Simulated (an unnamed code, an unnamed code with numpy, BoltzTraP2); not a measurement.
# Band extrema and thermoelectric coefficients of ZnPbO2 (invented, CuAu-ordered zincblende type), part 2 of 3

How do electrons and holes move in ZnPbO2 (invented, CuAu-ordered zincblende type)? Find the band edges, their curvature and the transport coefficients against doping.

unnamed code; DFT PBE, scalar-relativistic, plane waves, PAW.

So far, gap on the ground-state mesh (eV): step 3 (rough relaxation) 0.561; step 4 (relaxation) 0.551; step 5 (tighter thresholds) 0.551; step 6 (bands over the whole zone) 0.551; step 7 (effective masses) 0.551.

## Step 8: Boltzmann transport at constant relaxation time

The bands are interpolated by star functions and summed on a fine mesh. With rigid bands and one relaxation time τ, the Seebeck coefficient is free of τ and the conductivities scale with it.

This step: DFT PBE, scalar-relativistic, plane waves, PAW (unnamed code with numpy post-processing).

This step gave:

```yaml
hole_density_of_states_mass_at_300_k: 1.09 m_e, all valleys
electron_density_of_states_mass_at_300_k: 0.273 m_e, all valleys; rough where light
gap_used: 0.5508 eV
```

Rigid bands, constant relaxation time; rows that the mesh does not resolve are left out; y agrees with x. Transport, by row, the first 40 of 47 rows:

```
T (K)  doping (cm^-3, + holes)  mu - E_VBM (eV)  S x (uV/K)  S z (uV/K)  sigma/tau x (1/(Ω m s))  sigma/tau z (1/(Ω m s))  kappa_e/tau x (W/(m K s))  kappa_e/tau z (W/(m K s))  S² sigma/tau x (W/(m K² s))  S² sigma/tau z (W/(m K² s))  R_H, B along z (cm³/C)  Lorenz number (1e-8 V²/K²)  conductivity mass (m_e)  minority/majority carriers  mean S with tau ~ 1/DOS (uV/K)
  300                 -1.00e21            1.116       -47.4       -37.8                  4.88e19                  5.27e19                    3.60e14                    3.92e14                      1.09e11                      7.53e10                -0.00606                        2.47                    0.562                    5.10e-21                             0.8
  300                 -3.00e20           0.9694       -51.6       -33.7                  1.77e19                  2.54e19                    1.41e14                    1.96e14                      4.70e10                      2.89e10                 -0.0208                        2.63                    0.417                    4.90e-18                            40.1
  300                 -1.00e20           0.8046       -45.1       -38.2                  6.77e18                  1.23e19                    4.91e13                    8.69e13                      1.38e10                      1.79e10                 -0.0622                        2.39                    0.328                    8.60e-15                           -14.7
  300                 -3.00e19           0.6681       -87.2       -81.4                  2.14e18                  4.35e18                    1.44e13                    2.82e13                      1.63e10                      2.88e10                  -0.208                         2.2                    0.293                    5.70e-12                           -53.6
  300                 -3.00e18           0.5534      -238.4      -234.9                  2.27e17                  4.81e17                    1.33e12                    2.72e12                      1.29e10                      2.65e10                   -2.09                        1.91                    0.271                     4.80e-9                          -189.2
  300                 -1.00e18           0.5203      -328.4      -324.9                  7.62e16                  1.62e17                    4.35e11                    8.94e11                       8.22e9                      1.71e10                   -6.27                        1.87                    0.269                     5.20e-8                          -275.5
  300                 -1.00e17           0.4585      -524.6      -521.2                  7.65e15                  1.63e16                    4.32e10                    8.88e10                       2.10e9                       4.42e9                   -62.8                        1.85                    0.268                     5.60e-6                          -469.7
  300                  1.00e17            0.146       701.3         699                  2.96e15                  1.83e15                    1.63e10                     9.98e9                       1.46e9                       8.93e8                    62.4                        1.83                     1.09                     5.70e-6                           651.6
  300                  1.00e18           0.0862       503.1       500.9                  2.96e16                  1.83e16                    1.63e11                    9.85e10                       7.50e9                       4.58e9                    6.24                        1.82                     1.09                     5.60e-8                             454
  300                  3.00e18           0.0572         409       406.8                  8.88e16                  5.47e16                    4.89e11                    2.96e11                      1.49e10                       9.06e9                    2.08                        1.83                     1.09                     6.10e-9                           360.3
  300                  1.00e19           0.0239       307.2       305.1                  2.95e17                  1.82e17                    1.65e12                    9.93e11                      2.79e10                      1.69e10                   0.624                        1.85                     1.09                    5.00e-10                           259.6
  300                  3.00e19          -0.0106       217.8       215.9                  8.80e17                  5.40e17                    5.04e12                    3.03e12                      4.18e10                      2.52e10                   0.208                         1.9                      1.1                    4.40e-11                           172.8
  300                  1.00e20          -0.0619       130.9       128.5                  2.87e18                  1.75e18                    1.76e13                    1.04e13                      4.91e10                      2.88e10                  0.0625                        2.03                     1.13                    1.80e-12                            91.6
  300                  3.00e20          -0.1393        71.9        67.3                  8.09e18                  4.80e18                    5.41e13                    3.09e13                      4.18e10                      2.17e10                  0.0209                        2.21                     1.21                    3.00e-14                              39
  300                  1.00e21          -0.2882        34.9          21                  2.23e19                  1.13e19                    1.59e14                    7.59e13                      2.72e10                       4.99e9                  0.0063                        2.35                     1.51                    2.90e-17                            -0.4
  600                 -1.00e21            1.097         -90       -69.1                  4.76e19                  5.12e19                    7.29e14                    7.65e14                      3.86e11                      2.44e11                -0.00606                        2.53                    0.577                    5.20e-11                            19.1
  600                 -3.00e20           0.9392      -101.3       -70.9                  1.71e19                  2.41e19                    3.08e14                    3.95e14                      1.76e11                      1.21e11                 -0.0209                        2.89                    0.435                     3.70e-9                            35.7
  600                 -1.00e20           0.7853      -103.2       -83.7                  6.57e18                  1.15e19                    1.10e14                    1.65e14                      6.99e10                      8.04e10                 -0.0625                         2.6                    0.344                     2.20e-7                           -28.2
  600                 -3.00e19           0.6465      -158.9      -145.8                  2.09e18                  4.06e18                    2.92e13                    4.94e13                      5.28e10                      8.63e10                  -0.208                        2.18                    0.307                     1.10e-5                          -100.4
  600                 -1.00e19           0.5618      -236.8      -225.9                  7.15e17                  1.43e18                    9.30e12                    1.62e13                      4.01e10                      7.29e10                  -0.626                        2.03                    0.296                     1.60e-4                          -177.8
  600                 -3.00e18           0.4891      -332.8      -323.4                  2.17e17                  4.39e17                    2.93e12                    4.93e12                      2.41e10                      4.59e10                   -2.08                        2.06                    0.291                      0.0022                          -273.4
  600                 -1.00e18           0.4302      -414.8      -412.1                  7.45e16                  1.50e17                    1.55e12                    2.00e12                      1.28e10                      2.55e10                   -6.03                        2.84                    0.288                        0.02                          -363.3
  600                 -1.00e17            0.346      -341.7      -480.1                  1.78e16                  3.20e16                    2.88e12                    2.10e12                       2.08e9                       7.37e9                   -19.7                        19.4                        -                        0.51                          -482.1
  600                  1.00e17           0.3115         -45      -371.4                  1.33e16                  1.90e16                    3.73e12                    3.17e12                     27000000                       2.61e9                     -14                        38.8                        -                        0.51                          -489.5
  600                  1.00e18           0.2285       523.7       376.9                  2.97e16                  1.99e16                    1.93e12                    3.03e12                       8.14e9                       2.83e9                    4.76                        14.5                     1.09                       0.021                              34
  600                  3.00e18           0.1722       492.6         466                  8.33e16                  5.05e16                    1.48e12                    1.62e12                      2.02e10                      1.10e10                    2.04                        3.51                     1.17                      0.0024                             354
  600                  1.00e19           0.1087       397.5       388.6                  2.75e17                  1.64e17                    3.18e12                    1.99e12                      4.35e10                      2.48e10                   0.629                        1.95                     1.18                     2.10e-4                           333.4
  600                  3.00e19           0.0479       305.6         298                  8.20e17                  4.87e17                    9.12e12                    5.09e12                      7.66e10                      4.33e10                    0.21                        1.83                     1.19                     2.20e-5                           249.1
  600                  1.00e20          -0.0278         209       200.7                  2.68e18                  1.58e18                    3.06e13                    1.68e13                      1.17e11                      6.34e10                  0.0633                        1.88                     1.22                     1.50e-6                           154.2
  600                  3.00e20          -0.1191       132.1       121.6                  7.57e18                  4.31e18                    9.28e13                    5.06e13                      1.32e11                      6.38e10                  0.0212                        2.02                      1.3                     8.50e-8                            77.4
  600                  1.00e21           -0.267        74.7        66.1                  2.07e19                  1.04e19                    2.87e14                    1.74e14                      1.15e11                      4.53e10                 0.00658                        2.41                     1.63                     1.50e-9                             7.7
  900                 -1.00e21            1.067        -128       -95.8                  4.60e19                  4.84e19                    1.07e15                    1.06e15                      7.52e11                      4.44e11                -0.00604                        2.53                    0.603                     1.90e-7                            30.3
  900                 -3.00e20           0.8945      -152.4      -110.5                  1.63e19                  2.20e19                    4.63e14                    5.43e14                      3.78e11                      2.69e11                  -0.021                        2.99                    0.465                     5.70e-6                            11.2
  900                 -1.00e20           0.7431      -173.6      -137.4                  6.15e18                  1.00e19                    1.80e14                    2.28e14                      1.85e11                      1.89e11                 -0.0633                        2.93                    0.379                     1.20e-4                           -54.1
  900                 -3.00e19           0.6018        -234      -205.7                  1.98e18                  3.55e18                    5.49e13                    7.23e13                      1.08e11                      1.50e11                   -0.21                        2.69                    0.339                      0.0025                          -138.3
  900                 -1.00e19           0.5003      -303.4      -284.3                  6.97e17                  1.28e18                    2.47e13                    2.82e13                      6.41e10                      1.04e11                    -0.6                        3.22                    0.325                       0.027                          -221.5
  900                 -3.00e18           0.4169      -318.7      -345.3                  2.77e17                  4.94e17                    2.56e13                    2.00e13                      2.82e10                      5.88e10                   -1.39                        7.56                        -                        0.21                          -298.6
  900                 -1.00e18           0.3775      -253.2      -348.5                  1.91e17                  3.16e17                    3.23e13                    2.31e13                      1.22e10                      3.84e10                   -1.71                        13.9                        -                        0.57                          -330.1
  900                 -1.00e17           0.3578      -185.8      -333.3                  1.66e17                  2.56e17                    3.60e13                    2.61e13                       5.72e9                      2.85e10                   -1.68                        18.5                        -                        0.95                          -341.8
  900                  1.00e17           0.3533      -167.2      -327.6                  1.62e17                  2.45e17                    3.67e13                    2.69e13                       4.52e9                      2.63e10                   -1.65                        19.6                        -                        0.95                          -343.9
```

Mean of the diagonal. Table of Seebeck coefficient by p-type doping:

```
p-type doping (cm^-3)  300 K (μV/K)  600 K (μV/K)  900 K (μV/K)
               1.0e17           700          -154          -221
               1.0e18           502           475          -144
               3.0e18           408           484          44.4
               1.0e19           306           394           328
               3.0e19           217           303           348
               1.0e20           130           206           265
               3.0e20          70.4           129           185
               1.0e21          30.3          71.8           123
```

The density of states has structure finer than the step of the table below, so its rows give means over 0.1 eV, whole bins alone (the curve runs from -1.5 to 2.04 eV). Peaks (eV: height): -0.72: 3.13, -0.48: 3.07, 1.44: 2.04.

Density of states against energy, zero at the valence-band maximum; means over each step:

```
energy (eV)  density of states (states/eV/cell)
       -1.4                               0.424
       -1.3                               0.604
       -1.2                               0.867
       -1.1                                1.40
       -1.0                                1.78
       -0.9                                2.11
       -0.8                                2.54
       -0.7                                2.80
       -0.6                                2.52
       -0.5                                2.56
       -0.4                               0.863
       -0.3                               0.441
       -0.2                               0.286
       -0.1                               0.172
        0.0                              0.0395
        0.1                                   0
        0.2                                   0
        0.3                                   0
        0.4                                   0
        0.5                              2.0e-4
        0.6                              0.0141
        0.7                              0.0296
        0.8                              0.0418
        0.9                              0.0689
        1.0                               0.210
        1.1                               0.459
        1.2                               0.746
        1.3                                1.12
        1.4                                1.85
        1.5                                1.82
        1.6                                1.62
        1.7                                1.60
        1.8                                1.55
        1.9                                1.49
```

The hot, lightly doped rows show conduction by both carriers. Its onset is set by the gap, which a semilocal level does not get right.

Settings: bands on 16×16×12 points, 1973 star functions (5 a point), sums on 90×90×63; no shift of the gap.

The thermal density-of-states mass of electrons, 0.27 mₑ, agrees with 0.27 mₑ from the curvature and the valley count.

Measured cost of this study's runs, whether or not they are used above (unnamed code, PBE, ZnPbO2, 4 atoms, cutoff 420 eV), all on 2 threads of Intel Xeon 6975P-C (Granite Rapids), shared host:

| run | k-mesh | dense mesh | runs | wall time |
| --- | --- | --- | --- | --- |
| SCF | 6×6×4 | – | 1 | 1.1 s |
| cell relaxation | 6×6×4 | – | 1 | 12 s |
| cell relaxation | 10×10×8 | – | 3 | 32 to 39 s each |
| SCF, dense-mesh levels and bands, from a saved state | 10×10×8 | 16×16×12 | 1 | 17 s |
| SCF and states at listed k-points, from a saved state | 10×10×8 | – | 1 | 13 s |

[end of part 2 of 3]

[Launcher and loader lines and one remark on files are left out of these logs.]

[Logs are printed without paths, hosts, clocks, repeated set-up lines and the standing remarks that a program may print on its own settings, such as how far it seeks lower states.]

[Hosts, paths, dates, database ids (printed as entryN), source tags and the programs' standing remarks are cut or masked in the printed files.]
